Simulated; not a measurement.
# TiS2 monolayer (1T): energy less the reference against strain, fitted and tested on a withheld row

System: TiS2 monolayer (1T), 1 Ti and 2 S in the cell. From the study “TiS2 monolayer (1T): modes against biaxial strain in the plane of the sheet”.

Method: DFT LDA, scalar-relativistic, plane waves, PAW; PAW set soft_1. Settings shared by all rows: cutoff 420 eV, 15×15×1 k-mesh. The starting cell was built on a prototype and not taken from a measurement. The PAW files were made for PBE; the program adapts parts of them to the functional of the run, but their partial waves stay those of PBE, an approximation that was not tested in this session. Only the zone centre was solved, so an instability at another wavevector cannot show here.

Energies are extrapolated to zero smearing, and E0 is that at rest; the cell is clamped and the atoms are relaxed.

Results; the value marked ? is withheld:

| strain (%) | energy less the reference (meV/atom) |
| --- | --- |
| -3 | ? |
| -2 | 7.88 |
| -1 | 2.05 |
| 0 | 0.00 |
| 1 | 1.84 |
| 2 | 7.57 |
| 3 | 16.77 |
| 4 | 29.19 |
| 5 | 44.74 |

Q: Fit the rows given and predict the energy less the reference at strain = -3 %.

**Law.** Counted from rest, the energy starts with the square of the strain, and a cubic term holds the first anharmonic part. In symbols, E = c2 x² + c3 x³, x in %, with energy less the reference in meV/atom.

**Fit.** Least squares on 7 rows gives c2 = 1.9407 and c3 = -0.029776.

| strain (%) | computed | fit | computed − fit |
| --- | --- | --- | --- |
| -2 | 7.88 | 8.001 | -0.121 |
| -1 | 2.05 | 1.970 | 0.080 |
| 1 | 1.84 | 1.911 | -0.071 |
| 2 | 7.57 | 7.525 | 0.045 |
| 3 | 16.77 | 16.662 | 0.108 |
| 4 | 29.19 | 29.146 | 0.044 |
| 5 | 44.74 | 44.796 | -0.056 |

The cubic term is negative, so stretching costs less than compression of the same size.

**Prediction.** At strain = -3 % the law predicts 18.270 meV/atom. The computed value is 17.64 meV/atom, 0.630 below the prediction. The row lies beyond the fitted rows, so this is an extrapolation. The miss is 7.9 times the rms residual of the fit, 0.080.

Wall times in the study that this comes from, which may hold more runs than are used here (LDA, TiS2, 3 atoms, k-mesh 15×15×1, cutoff 420 eV), all on 4 threads of Arm Neoverse V1, shared host:

| run | runs | wall time |
| --- | --- | --- |
| cell relaxation | 2 | 13 to 15 s each |
| DFPT phonons | 9 | 61 to 72 s each |
| relaxation of atoms | 8 | 7.5 to 10 s each |

[Hosts, paths, dates, database ids (printed as entryN), source tags and the programs' standing remarks are cut or masked in the printed files.]
